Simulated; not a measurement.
# Effective band structure of YSc3Si4 (Y on 25 % of the Sc sites, one arrangement), part 2 of 3

Aim: the bands of YSc3Si4 (Y on 25 % of the Sc sites, one arrangement) unfolded onto the small cell's zone, to see what the second element does to them.

DFT, LDA, plane-wave PAW, default files, scalar-relativistic.

So far: Set-up; Relaxing the atoms.

The structure was built from a prototype and need not be the compound's stable phase.

## (3) Effective bands

The supercell folds the bands of 6 small cells together. Projecting each state on the small cell's wave vectors undoes that and gives the initial-state part of what angle-resolved photoemission maps, without matrix elements.

input.yaml

```yaml
crystal:
  lattice:
    - [2.0335436772, 5.0360623486, -3.7090004025]
    - [6.1006310315, -5.0360623486, -3.7090004025]
    - [-8.1341747087, 0.0, -3.7090004025]
  atoms:
    - { symbol: Sc, position: [0.7434676724, 0.4713579996, 0.541364314] }
    - { symbol: Sc, position: [0.242669975, 0.9694271768, 0.5360937316] }
    - { symbol: Sc, position: [0.9113654808, 0.6350233085, 0.2031788011] }
    - { symbol: Sc, position: [0.5781080029, 0.3020390694, 0.8718024839] }
    - { symbol: "Y", position: [0.4160226202, 0.1302525971, 0.2025995671] }
    - { symbol: Sc, position: [0.07622441, 0.7995403432, 0.8695261679] }
    - { symbol: Sc, position: [0.4233577786, 0.6978980366, 0.1305774733] }
    - { symbol: "Y", position: [0.9179817228, 0.199616499, 0.1282676205] }
    - { symbol: Sc, position: [0.5912114999, 0.8631036, 0.7941637614] }
    - { symbol: "Y", position: [0.2509965774, 0.5374942739, 0.4667967736] }
    - { symbol: Sc, position: [0.0906226144, 0.3645029549, 0.7955068924] }
    - { symbol: Sc, position: [0.7550246316, 0.0314598706, 0.4614495492] }
    - { symbol: Si, position: [0.0693996553, 0.229996912, 0.449647234] }
    - { symbol: Si, position: [0.5716337683, 0.7427576179, 0.4449501298] }
    - { symbol: Si, position: [0.2424260866, 0.4027544503, 0.1031477127] }
    - { symbol: Si, position: [0.9040856494, 0.0680058317, 0.7708559888] }
    - { symbol: Si, position: [0.744413653, 0.8879121496, 0.1070335084] }
    - { symbol: Si, position: [0.4086145848, 0.5692384305, 0.7847844926] }
    - { symbol: Si, position: [0.0933491644, 0.9252823294, 0.2233180213] }
    - { symbol: Si, position: [0.5926811087, 0.444130565, 0.2248631917] }
    - { symbol: Si, position: [0.2622787093, 0.0957777616, 0.880773784] }
    - { symbol: Si, position: [0.9197546874, 0.771755501, 0.5567852228] }
    - { symbol: Si, position: [0.7654264877, 0.5934460443, 0.8880668285] }
    - { symbol: Si, position: [0.4288834593, 0.2672266773, 0.5644467495] }
kpoints:
  mp_grid: { grid: [4, 4, 4] }
scf:
  occupations: { method: fermi_dirac, width: 0.05 }
  n_extra_bands: 25
hamiltonian:
  xc: lda
  pseudopotentials: { kind: paw }
output:
  forces: true
  stress: true
  efg: { contact_densities: true }
  dos:
    projected:
      site_lists:
        Sc: [0, 1, 2, 3, 5, 6, 8, 10, 11]
        "Y": [4, 7, 9]
        Si: [12, 13, 14, 15, 16, 17, 18, 19, 20, 21, 22, 23]
    de: 0.05
    e_range: [-30, 12]
    method: { smearing: { sigma: 0.1, scheme: gaussian } }
  eigenstates:
    kpoints:
      - [0.0, 0.0, 0.0]
      - [0.08333333, -0.08333333, 0.0]
      - [0.16666667, -0.16666667, 0.0]
      - [0.25, -0.25, 0.0]
      - [0.33333333, -0.33333333, 0.0]
      - [0.41666667, -0.41666667, 0.0]
      # [... 34 more points ...]
      - [0.03487283, 0.1046185, 0.36050867]
      - [0.0, 0.0, -0.5]
    e_range: [-9.0, 4.0]
    unfold: { supercell_matrix: [[0, 1, -1], [2, 1, -1], [-2, -2, -1]] }
```

Command:

```
$ dft run input.yaml --threads 4 --pin off --max-ram 12288MiB --backend cpu --events-out ev --progress --plain --runs-dir out
```

Numbers of over 12 decimals in the logs are rounded to 6 here.

What it wrote:

```text
[...]
Y: output.efg is read without spin–orbit coupling, which moves field gradients at and beside such atoms by some per cent and up to a factor of two; PAW files take it under magnetization.noncollinear and magnetization.spin_orbit
[...]
Crystal: 24 atoms, lattice volume = 455.809 Å³
Basis set: ecut = 420 eV, 8885 PW (Γ)
Bands: 115, of which v1, the nominal top of the filled ones, is band 90 counted from 1 (89 counted from 0)
Symmetry: 1 space group operations
[...]
k-points: 36 of 64 (time reversal used)
[...]
SCF iter   1: F=—  HF=-37363.096847 eV  |F-HF|=—  |Δ(HF+E_count)|=         —  Δρ=5.00e-3  dr2=1.16e-1  ethr=1.77e-3  ⟨swp⟩=6.1  Hψ=18091  notcnv=0  defer=3
[...]
SCF iter   7: F=-37363.083386 eV  HF=-37363.083386 eV  |F-HF|=4.15e-9  |Δ(HF+E_count)|=   5.85e-8  Δρ=1.13e-6  dr2=7.71e-9  ethr=5.56e-11  ⟨swp⟩=12.0  Hψ=16618  notcnv=0
SCF 1 converged in 7 iterations: F = -37363.083386 eV  dr2 = 7.71e-9
[...]
NSCF: frozen V_eff on 42 k-points
SCF converged after 7 iterations
Free energy (F): -37363.083386 eV
[...]
Internal energy: -37362.973580 eV  (E = F + TS)
E sigma→0 (E₀):  -37363.028483 eV
Entropy (-TS):   -0.109805 eV (-4.575 meV/atom)
Fermi energy:    10.166421 eV
[...]
--- Forces (eV/Å), atoms counted from 1 ---
  atom   1  Sc    -0.00113728     0.00676001     0.00575477
  atom   2  Sc     0.00272576    -0.00441804    -0.00437584
  atom   3  Sc     0.01284247    -0.00230666    -0.00212349
  atom   4  Sc     0.00234124    -0.00749943     0.00661783
  atom   5  Y      0.00369357     0.01980868     0.00802311
  atom   6  Sc    -0.00468328     0.00114462    -0.01486249
  atom   7  Sc    -0.00692341     0.00288402     0.00533216
  atom   8  Y     -0.00346226    -0.00805116    -0.01081702
  atom   9  Sc     0.00280522    -0.00876734     0.00544386
  atom  10  Y      0.00198821    -0.00424914     0.00436611
  atom  11  Sc    -0.00077392     0.00408671     0.00377758
  atom  12  Sc    -0.00499765     0.00037047    -0.00910855
  atom  13  Si    -0.01440619     0.01547838     0.00551362
  atom  14  Si     0.00472053    -0.00238964     0.00154927
  atom  15  Si     0.01415297    -0.00114977     0.01531798
  atom  16  Si    -0.01372374    -0.00850798    -0.01519430
  atom  17  Si     0.00275836    -0.02504574    -0.00628545
  atom  18  Si    -0.00137990     0.00016781     0.00399961
  atom  19  Si    -0.01583011    -0.00612050    -0.01849758
  atom  20  Si     0.00199223     0.01300906     0.00344504
  atom  21  Si     0.01276048    -0.01325225    -0.00776633
  atom  22  Si    -0.00192941     0.03680902     0.00569782
  atom  23  Si     0.00412264    -0.00367796     0.00533506
  atom  24  Si     0.00234234    -0.00508360     0.00885145
  max |Σ_I F_I| component: 5.76e-6 eV/Å
--- Stress (GPa, compression-positive) ---
       -5.133397       0.039274      -0.006410
        0.039274      -5.052854      -0.043752
       -0.006410      -0.043752      -4.879297
  P = ⅓ Tr σ = -5.0218 GPa (-50.218 kbar)
--- PAW observables at the nuclei: V_zz in 10²¹ V/m², potentials from the cell's mean, atoms counted from 1 ---
  atom   1  Sc V_zz =    +0.953267   η = 0.9136   by run symmetry: allowed
            electrostatic potential = -2370.142520 V   contact ρ = 48231.108330 e/Å³
  atom   2  Sc V_zz =    +0.607151   η = 0.6520   by run symmetry: allowed
            electrostatic potential = -2370.289635 V   contact ρ = 48231.031428 e/Å³
  atom   3  Sc V_zz =    +0.852972   η = 0.7909   by run symmetry: allowed
            electrostatic potential = -2370.280246 V   contact ρ = 48231.147291 e/Å³
  atom   4  Sc V_zz =    -0.453267   η = 0.8217   by run symmetry: allowed
            electrostatic potential = -2370.253226 V   contact ρ = 48231.018440 e/Å³
  atom   5  Y  V_zz =    +1.571136   η = 0.7107   by run symmetry: allowed
            electrostatic potential = -5716.267198 V   contact ρ = 441924.880980 e/Å³
  atom   6  Sc V_zz =    +0.963442   η = 0.6062   by run symmetry: allowed
            electrostatic potential = -2370.139421 V   contact ρ = 48231.024005 e/Å³
  atom   7  Sc V_zz =    -0.596323   η = 0.8889   by run symmetry: allowed
            electrostatic potential = -2370.298408 V   contact ρ = 48231.077653 e/Å³
  atom   8  Y  V_zz =    +2.044124   η = 0.9755   by run symmetry: allowed
            electrostatic potential = -5716.311894 V   contact ρ = 441924.967615 e/Å³
  atom   9  Sc V_zz =    +1.127796   η = 0.8391   by run symmetry: allowed
            electrostatic potential = -2370.177614 V   contact ρ = 48231.062939 e/Å³
  atom  10  Y  V_zz =    +2.094368   η = 0.5993   by run symmetry: allowed
            electrostatic potential = -5716.321072 V   contact ρ = 441924.645793 e/Å³
  atom  11  Sc V_zz =    -0.513100   η = 0.9301   by run symmetry: allowed
            electrostatic potential = -2370.269912 V   contact ρ = 48230.935057 e/Å³
  atom  12  Sc V_zz =    -0.718461   η = 0.8107   by run symmetry: allowed
            electrostatic potential = -2370.261934 V   contact ρ = 48231.056111 e/Å³
  atom  13  Si V_zz =    -2.958941   η = 0.2865   by run symmetry: allowed
            electrostatic potential = -1362.834915 V   contact ρ = 12693.190153 e/Å³
  atom  14  Si V_zz =    -2.117775   η = 0.4783   by run symmetry: allowed
            electrostatic potential = -1362.833936 V   contact ρ = 12693.137817 e/Å³
  atom  15  Si V_zz =    -2.657646   η = 0.4309   by run symmetry: allowed
            electrostatic potential = -1362.883484 V   contact ρ = 12693.059541 e/Å³
  atom  16  Si V_zz =    -2.146264   η = 0.6361   by run symmetry: allowed
            electrostatic potential = -1362.812807 V   contact ρ = 12693.118186 e/Å³
  atom  17  Si V_zz =    +1.937281   η = 0.9571   by run symmetry: allowed
            electrostatic potential = -1362.878427 V   contact ρ = 12692.757350 e/Å³
  atom  18  Si V_zz =    -2.454306   η = 0.4291   by run symmetry: allowed
            electrostatic potential = -1362.762413 V   contact ρ = 12693.171252 e/Å³
  atom  19  Si V_zz =    -2.530860   η = 0.5819   by run symmetry: allowed
            electrostatic potential = -1362.843917 V   contact ρ = 12693.114606 e/Å³
  atom  20  Si V_zz =    -2.223955   η = 0.9899   by run symmetry: allowed
            electrostatic potential = -1362.886720 V   contact ρ = 12692.837986 e/Å³
  atom  21  Si V_zz =    -2.834212   η = 0.4342   by run symmetry: allowed
            electrostatic potential = -1362.766250 V   contact ρ = 12693.277954 e/Å³
  atom  22  Si V_zz =    +1.826000   η = 0.8262   by run symmetry: allowed
            electrostatic potential = -1362.827580 V   contact ρ = 12692.812599 e/Å³
  atom  23  Si V_zz =    -1.971622   η = 0.4392   by run symmetry: allowed
            electrostatic potential = -1362.772319 V   contact ρ = 12693.180994 e/Å³
  atom  24  Si V_zz =    -2.585624   η = 0.5219   by run symmetry: allowed
            electrostatic potential = -1362.821513 V   contact ρ = 12693.105493 e/Å³
--- Band table (eV; the first three rows and the last of 36) ---
  k-point 0: bands = [... 86 lower, 9.7110, 9.7330, 10.1603, 10.1857, 10.2570, 10.4657, 10.6631, 10.7279, ... 21 higher]
  k-point 1: bands = [... 86 lower, 9.6787, 9.8991, 9.9306, 10.3526, 10.3820, 10.4662, 10.5128, 10.5850, ... 21 higher]
  k-point 2: bands = [... 86 lower, 9.9659, 10.0608, 10.0939, 10.1086, 10.1562, 10.1838, 10.6908, 10.7207, ... 21 higher]
  k-point 35: bands = [... 86 lower, 9.6229, 9.6474, 9.7707, 9.8595, 10.0969, 10.1220, 10.7724, 10.7850, ... 21 higher]
```

Elapsed: 2.6 min, on 4 threads of Arm Neoverse V2, shared host; peak memory 2.9 GiB; 10 min of CPU time.

Numbers from this step:

| Quantity | Value |
| --- | --- |
| pressure | -5.022 GPa |
| zero of energy | Fermi level |
| share of occupied states in no projected shell | 0.0077 of the occupied states in the window |
| DOS at the Fermi level | 13.28 states/eV/cell |

A(k,E), total over k along the path and E. Zero: Fermi level.

Ten even steps from '_' (0.02 eV⁻¹) to '@' (3.52 eV⁻¹), each cell a mean:
```
****==++**--::--==**++----++**######++::::--++======..__::**
**##%%%%%%@@%%%%%%**++++--==**==--==..______....::==--....==
====++**##%%@@****####****++====--..______________..==----++
====--::....==****++**##**++==::..__________________..##**::
==--::......--------::--======**==::__________....::==****++
::::------==--..________....::++**==::......--++****==..::==
::------++==--..________..::::..::++--==++**++--....____....
++++==++==::::--........==++==....--**++==::..________..--++
--==**%%%%******##**++%%**==--::::::++##**==::......--++==::
----==--::::::--++**++--::::--====++++----++##******++--..__
----..____::..____....____..--++--....++****####==::....____
..__________::__________..::....--..::::::::::--****==....__
____________....________::..____..--::__________..::==**++==
______________::......::..____________________________..::--
________________----++::____________________________________
________________::--::--::..__..____________________________
--::__________::....____..::------..________________________
__..::..__..::..__________________::________________________
____..::--::________________________::______________________
____________________________________....__....::--------::::
______________________________________--++++**++++++==++++++
______________________________________::::::....____________
```
Columns: k along the path (Å⁻¹) from 0 to 4.56 (not evenly spaced); rows upwards: E (eV) from -8.7 to 2.45.

Peaks of A(k,E) at the labelled points: for each region the eleven nearest the zero at most, each over 6 % of that point's highest, and the highest may be left out; weight and spread sum the levels within three half widths or 0.3 eV, so near peaks share levels. Peaks of the spectral function, the first 40 of 46 rows:

| point | weight on | E (eV) | A (1/eV) | weight near the peak | rms spread of levels (eV) |
| --- | --- | --- | --- | --- | --- |
| Γ | total | -5.9 | 1.579 | 0.999 | 0.071 |
| Γ | total | -3.02 | 1.559 | 0.991 | 0.09 |
| Γ | total | -2.2 | 1.687 | 1.066 | 0.135 |
| Γ | total | -1.48 | 2.081 | 2.241 | 0.296 |
| Γ | total | -1.18 | 2.176 | 1.937 | 0.182 |
| Γ | total | 0.1 | 1.87 | 1.86 | 0.299 |
| Γ | total | 0.68 | 1.885 | 1.971 | 0.31 |
| Γ | total | 1.44 | 2.156 | 2.235 | 0.307 |
| Γ | total | 2 | 2.999 | 3.655 | 0.343 |
| Y | total | -6.98 | 1.552 | 0.987 | 0.066 |
| Y | total | -1.76 | 3.862 | 2.954 | 0.127 |
| Y | total | -1 | 2.178 | 2.006 | 0.231 |
| Y | total | -0.58 | 2.041 | 1.982 | 0.222 |
| Y | total | 1.3 | 3.118 | 2.852 | 0.236 |
| Y | total | 1.86 | 2.928 | 3.916 | 0.375 |
| Y | total | 2.36 | 2.447 | 3.338 | 0.315 |
| C_0 | total | -5.62 | 1.623 | 0.959 | 0 |
| C_0 | total | -4.74 | 1.673 | 0.983 | 0.009 |
| C_0 | total | -2.08 | 3.443 | 2.971 | 0.162 |
| C_0 | total | 0.64 | 2.622 | 1.954 | 0.127 |
| C_0 | total | 1.7 | 3.763 | 3.727 | 0.259 |
| SIGMA_0 | total | -5.62 | 1.623 | 0.959 | 0 |
| SIGMA_0 | total | -4.74 | 1.673 | 0.983 | 0.009 |
| SIGMA_0 | total | -2.08 | 3.443 | 2.971 | 0.162 |
| SIGMA_0 | total | 0.64 | 2.622 | 1.954 | 0.127 |
| SIGMA_0 | total | 1.7 | 3.763 | 3.727 | 0.259 |
| Z | total | -8.16 | 3.114 | 1.971 | 0.032 |
| Z | total | -2.94 | 3.185 | 2.014 | 0.094 |
| Z | total | -1.86 | 3.434 | 2.055 | 0.092 |
| Z | total | -1.08 | 3.159 | 1.956 | 0.094 |
| A_0 | total | -7.8 | 3.097 | 1.983 | 0.038 |
| A_0 | total | -3.42 | 3.011 | 2.01 | 0.103 |
| A_0 | total | -2.4 | 2.928 | 1.926 | 0.119 |
| A_0 | total | -0.24 | 3.119 | 1.987 | 0.066 |
| A_0 | total | 1.94 | 2.631 | 2.036 | 0.176 |
| E_0 | total | -7.8 | 3.097 | 1.983 | 0.038 |
| E_0 | total | -3.42 | 3.011 | 2.01 | 0.103 |
| E_0 | total | -2.4 | 2.928 | 1.926 | 0.119 |
| E_0 | total | -0.24 | 3.119 | 1.987 | 0.066 |
| E_0 | total | 1.94 | 2.631 | 2.036 | 0.176 |

The DOS has structure finer than the step of the table below, so its rows give means over 1 eV, whole bins alone (the curve runs from -29.6 to 2.17 eV). Peaks (eV: height): total -27.7: 199, -21.9: 50.4, -2.0: 26.7; Si 3p -6.5: 2.08, -3.2: 9.50, -2.0: 16.8; Sc 3d -1.8: 5.86, -0.5: 9.19, -0.1: 9.10; Si 3s -9.8: 5.39, -7.2: 3.71, -6.5: 5.41, -5.9: 5.05; Y 4d -2.0: 2.28, -0.5: 2.96, -0.1: 2.59, 1.9: 2.51.

* holds the states left over by the projection beside any projected weight of its own, shared among the starred shells. Table of DOS by E, zero at the Fermi level; means over each step; 7 of 11 lines; values in states/eV/cell:

| E (eV) | total | Si 3p | Sc 3d | Si 3s | Y 4d | Sc 4s | Sc 4p* |
| --- | --- | --- | --- | --- | --- | --- | --- |
| -29 | 0 | 0 | 0 | 0 | 0 | 0 | 0 |
| -28 | 51.7 | 0.450 | 0.0408 | 0.0758 | 0.0324 | 0.0459 | 0 |
| -27 | 2.34 | 0.0105 | 0.00158 | 0.00111 | 6.3e-4 | 0.00139 | 0 |
| -26 | 0 | 0 | 0 | 0 | 0 | 0 | 0 |
| -25 | 0 | 0 | 0 | 0 | 0 | 0 | 0 |
| -24 | 0 | 0 | 0 | 0 | 0 | 0 | 0 |
| -23 | 3.1e-4 | 0 | 0 | 0 | 0 | 0 | 0 |
| -22 | 18.0 | 0.301 | 0.0295 | 0.0649 | 0.0383 | 0.0364 | 0.00587 |
| -21 | 0.00286 | 0 | 0 | 0 | 7.4e-6 | 1.3e-6 | 0 |
| -20 | 0 | 0 | 0 | 0 | 0 | 0 | 0 |
| -19 | 0 | 0 | 0 | 0 | 0 | 0 | 0 |
| -18 | 0 | 0 | 0 | 0 | 0 | 0 | 0 |
| -17 | 0 | 0 | 0 | 0 | 0 | 0 | 0 |
| -16 | 0 | 0 | 0 | 0 | 0 | 0 | 0 |
| -15 | 0 | 0 | 0 | 0 | 0 | 0 | 0 |
| -14 | 0 | 0 | 0 | 0 | 0 | 0 | 0 |
| -13 | 0 | 0 | 0 | 0 | 0 | 0 | 0 |
| -12 | 0 | 0 | 0 | 0 | 0 | 0 | 0 |
| -11 | 0.366 | 0.0277 | 0.00366 | 0.194 | 0.00222 | 0.105 | 0.00194 |
| -10 | 5.62 | 0.714 | 0.208 | 3.46 | 0.130 | 0.768 | 0.0624 |
| -9 | 4.23 | 0.845 | 0.258 | 2.50 | 0.177 | 0.264 | 0.0476 |
| -8 | 2.81 | 0.647 | 0.253 | 1.60 | 0.153 | 0.0745 | 0.0300 |
| -7 | 3.80 | 0.839 | 0.363 | 2.05 | 0.219 | 0.205 | 0.0399 |
| -6 | 6.63 | 1.47 | 0.742 | 3.29 | 0.392 | 0.470 | 0.0649 |
| -5 | 1.85 | 0.962 | 0.163 | 0.336 | 0.0841 | 0.212 | 0.0174 |
| -4 | 8.41 | 5.46 | 0.830 | 0.462 | 0.430 | 0.829 | 0.108 |
| -3 | 12.2 | 7.86 | 1.77 | 0.585 | 0.848 | 0.614 | 0.183 |
| -2 | 20.4 | 12.5 | 4.61 | 0.505 | 1.76 | 0.370 | 0.358 |
| -1 | 10.9 | 3.16 | 5.10 | 0.132 | 1.81 | 0.181 | 0.310 |
| 0 | 13.3 | 2.11 | 7.91 | 0.0875 | 2.26 | 0.192 | 0.488 |
| 1 | 13.6 | 1.46 | 8.89 | 0.242 | 1.94 | 0.172 | 0.607 |

Sums over each group's atoms; a table of it gives point samples, which can step over narrow peaks. DOS of the group against E, zero at the Fermi level; 7 of 8 lines; values in states/eV:

| E (eV) | Si: Si 3p | Sc: Sc 3d | Si: Si 3s | Y: Y 4d | Sc: Sc 4s | Y: Y 5s | Sc: Sc 3p |
| --- | --- | --- | --- | --- | --- | --- | --- |
| -28 | 0.0982 | 0.00685 | 0.0212 | 0.00850 | 0.00856 | 0.00428 | 9.66 |
| -26 | 0 | 0 | 0 | 0 | 0 | 0 | 0 |
| -24 | 0 | 0 | 0 | 0 | 0 | 0 | 0 |
| -22 | 0.811 | 0.0774 | 0.173 | 0.0843 | 0.101 | 0.0393 | 0 |
| -20 | 0 | 0 | 0 | 0 | 0 | 0 | 0 |
| -18 | 0 | 0 | 0 | 0 | 0 | 0 | 0 |
| -16 | 0 | 0 | 0 | 0 | 0 | 0 | 0 |
| -14 | 0 | 0 | 0 | 0 | 0 | 0 | 0 |
| -12 | 0 | 0 | 0 | 0 | 0 | 0 | 0 |
| -10 | 0.812 | 0.241 | 4.05 | 0.141 | 0.879 | 0.273 | 0 |
| -8 | 0.960 | 0.303 | 2.26 | 0.216 | 0.145 | 0.0424 | 0 |
| -6 | 1.80 | 1.17 | 4.58 | 0.626 | 0.503 | 0.191 | 0 |
| -4 | 5.79 | 0.805 | 0.417 | 0.432 | 0.969 | 0.266 | 0 |
| -2 | 15.5 | 5.47 | 0.556 | 2.17 | 0.419 | 0.168 | 0 |
| 0 | 2.06 | 7.92 | 0.0705 | 2.29 | 0.193 | 0.0630 | 0 |
| 2 | 2.13 | 16.9 | 0.554 | 2.45 | 0.425 | 0.103 | 0 |

Simulated valence spectra by photon energy, shown to 13 eV, since a deeper line would dwarf them at some energies; the 100 % can be that line's tail at the edge; this run's widths, added to any smearing of the DOS itself: Gaussian 0.15 eV, Lorentzian 0.1 eV plus 0.08 an eV of depth. Intensity against binding energy, zero at the Fermi level; values in % of the maximum within 13 eV:

| binding energy (eV) | 21.2 eV | 60 eV | 100 eV | 1486.7 eV | 5950 eV |
| --- | --- | --- | --- | --- | --- |
| -1.0 | 1.71 | 1.88 | 2.13 | 4.60 | 2.87 |
| -0.5 | 3.71 | 3.94 | 4.21 | 6.27 | 3.56 |
| 0.0 | 53.5 | 54.8 | 54.4 | 37.9 | 13.2 |
| 0.5 | 97.3 | 97.6 | 97.5 | 72.6 | 26.1 |
| 1.0 | 61.6 | 60.5 | 61.8 | 54.6 | 21.8 |
| 1.5 | 49.4 | 55.3 | 59.7 | 53.9 | 21.2 |
| 2.0 | 70.1 | 81.5 | 92.3 | 98.9 | 45.1 |
| 2.5 | 46.7 | 56.0 | 65.3 | 84.8 | 48.7 |
| 3.0 | 29.6 | 36.7 | 43.9 | 65.1 | 42.2 |
| 3.5 | 24.1 | 30.6 | 37.2 | 62.5 | 44.3 |
| 4.0 | 16.6 | 22.2 | 27.7 | 52.8 | 41.7 |
| 4.5 | 10.1 | 14.0 | 17.6 | 40.3 | 34.6 |
| 5.0 | 5.84 | 8.08 | 10.1 | 32.0 | 29.5 |
| 5.5 | 9.05 | 12.7 | 15.4 | 62.4 | 62.2 |
| 6.0 | 13.5 | 18.6 | 22.4 | 97.1 | 99.0 |
| 6.5 | 11.2 | 16.2 | 19.8 | 91.6 | 94.1 |
| 7.0 | 7.82 | 11.4 | 14.1 | 66.8 | 67.6 |
| 7.5 | 6.57 | 9.67 | 12.0 | 58.5 | 58.6 |
| 8.0 | 6.47 | 9.82 | 12.3 | 62.2 | 62.7 |
| 8.5 | 6.32 | 9.97 | 12.6 | 66.7 | 68.1 |
| 9.0 | 6.48 | 10.7 | 13.7 | 76.4 | 79.5 |
| 9.5 | 6.63 | 11.7 | 15.1 | 89.1 | 94.6 |
| 10.0 | 5.55 | 10.5 | 13.7 | 85.4 | 92.0 |
| 10.5 | 3.16 | 6.23 | 8.33 | 55.3 | 59.2 |
| 11.0 | 1.51 | 2.96 | 4.14 | 29.6 | 29.8 |
| 11.5 | - | 1.66 | 2.49 | 19.7 | 18.2 |
| 12.0 | - | 1.14 | 1.84 | 16.3 | 14.1 |
| 12.5 | - | 0.873 | 1.52 | 15.0 | 12.4 |

(Part 2 of 3 ends here.)

[Logs are printed without paths, hosts, clocks, repeated set-up lines and the standing remarks that a program may print on its own settings, such as how far it seeks lower states.]

[Hosts, paths, dates, database ids (printed as entryN), source tags and the programs' standing remarks are cut or masked in the printed files.]

[Maps of the electrostatic potential energy from the program leave out the sawtooth potential of an applied field or a dipole correction, so their vacuum need not be flat; work functions include it.]
